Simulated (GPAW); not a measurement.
```
Core-hole calculation of the N K edge in wurtzite (GaN)₁₋ₓ(InN)ₓ at x = 0
1.0
     6.37800    0.00000    0.00000
     0.00000    5.52351    0.00000
     0.00000    0.00000    5.18500
Ga N
8 8
Direct
  0.00000 0.99999 0.00045
  0.00000 0.33334 0.50043
  0.25000 0.50000 0.00045
  0.25001 0.83333 0.50043
  0.50000 0.00001 0.00044
  0.50000 0.33332 0.50042
  0.75000 0.50000 0.00045
  0.74999 0.83333 0.50043
  0.00000 0.33330 0.12318
  0.00000 0.00003 0.62358
  0.25004 0.83330 0.12318
  0.25004 0.50003 0.62358
  0.50000 0.33330 0.12318
  0.50000 0.00003 0.62358
  0.74996 0.83330 0.12318
  0.74996 0.50003 0.62358
# method: X-ray absorption from dipole matrix elements to empty bands, plane-wave PAW PBE (and 2 further levels or steps)
# program: GPAW 26.7.0
# settings of one run: absorber element N, edge K, core hole XCH, cutoff 500 eV, 3×3×3 k-mesh, smearing width 0.04 eV, charge keyword -1 e, hole distance 5.185 Å, k mesh spectrum 4×4×4, empty bands 95, core width tabulated 0.1163 eV
# cost: 6 runs, 5.8 min in all on 4 MPI ranks of Intel Xeon Platinum 8259CL at 2.50GHz (Skylake/Cascade Lake), shared host (the runs of this entry)
# notes: The holes are only 5.2 Å apart, so the shape is probably not converged with cell size; no larger cell was run here. The mesh is coarse (0.30 Å⁻¹ between points), so small maxima may be mesh ripples.
# absorber and edge: N K, atom 2 of the ground-state input (counted from 1)
# surroundings: 3 Ga at 1.95 Å and 1 Ga at 1.96 Å (tetrahedral)
# highest intensity below 16 eV: 5.4 eV above the zero, height 3.25
# photon energy of the zero, with the added terms: 398.8 eV (raw 406.6 eV; uncertain by a few eV)
```

[Logs are printed without paths, hosts, clocks, repeated set-up lines and the standing remarks that a program may print on its own settings, such as how far it seeks lower states.]

[Hosts, paths, dates, database ids (printed as entryN), source tags and the programs' standing remarks are cut or masked in the printed files.]

[Lists of maxima count a maximum above −3 eV only where it reaches 4 % of the highest in the window and stands out from its surroundings by 2 % of it (1.5 % where it reaches 55 %); shoulders and weaker maxima are passed over, and of the rest the first, up to two pre-edge ones and the few strongest are named.]
